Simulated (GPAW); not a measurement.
Entries from a set of simulations; values are calculated unless marked as measured.

```
Work function of 2H-NbSSe monolayer at several levels
1.0
     3.41046    0.00000    0.00000
    -1.70523    2.95355    0.00000
     0.00000    0.00000   17.22760
Se Nb S
1 1 1
Direct
  0.33333 0.66667 0.40632
  0.00000 0.00000 0.50665
  0.33333 0.66667 0.59367
# method: GPAW, PAW setups; slab in vacuum (and 2 further levels or steps)
# program: GPAW 26.7.0
# settings of one run: mode pw, cutoff 400 eV, PBE, k mesh (9, 9), fermi-dirac smearing, smearing width 0.05 eV, nbands 160, dipole on, probe 4.8 Å, vac 7 Å
# cost: 10 runs, 3.9 min in all on 1 thread of Intel Xeon 6975P-C (Granite Rapids), shared host (the runs of this entry)
# notes: The relaxation of atoms and cell ran in a fully periodic cell without the dipole layer, so the atoms of this polar layer felt a small spurious field. The cell holds an odd number of electrons, so without spin polarisation it must come out metallic and without a moment, whatever its true state. The layer’s cell and atoms come from the relaxation; spin-orbit coupling and temperature are left out.
# work function, upper and lower face: 5.860 and 5.633 eV
# dipole along the normal: -0.0126 e Å
```

[Logs are printed without paths, hosts, clocks, repeated set-up lines and the standing remarks that a program may print on its own settings, such as how far it seeks lower states.]

[Hosts, paths, dates, database ids (printed as entryN), source tags and the programs' standing remarks are cut or masked in the printed files.]
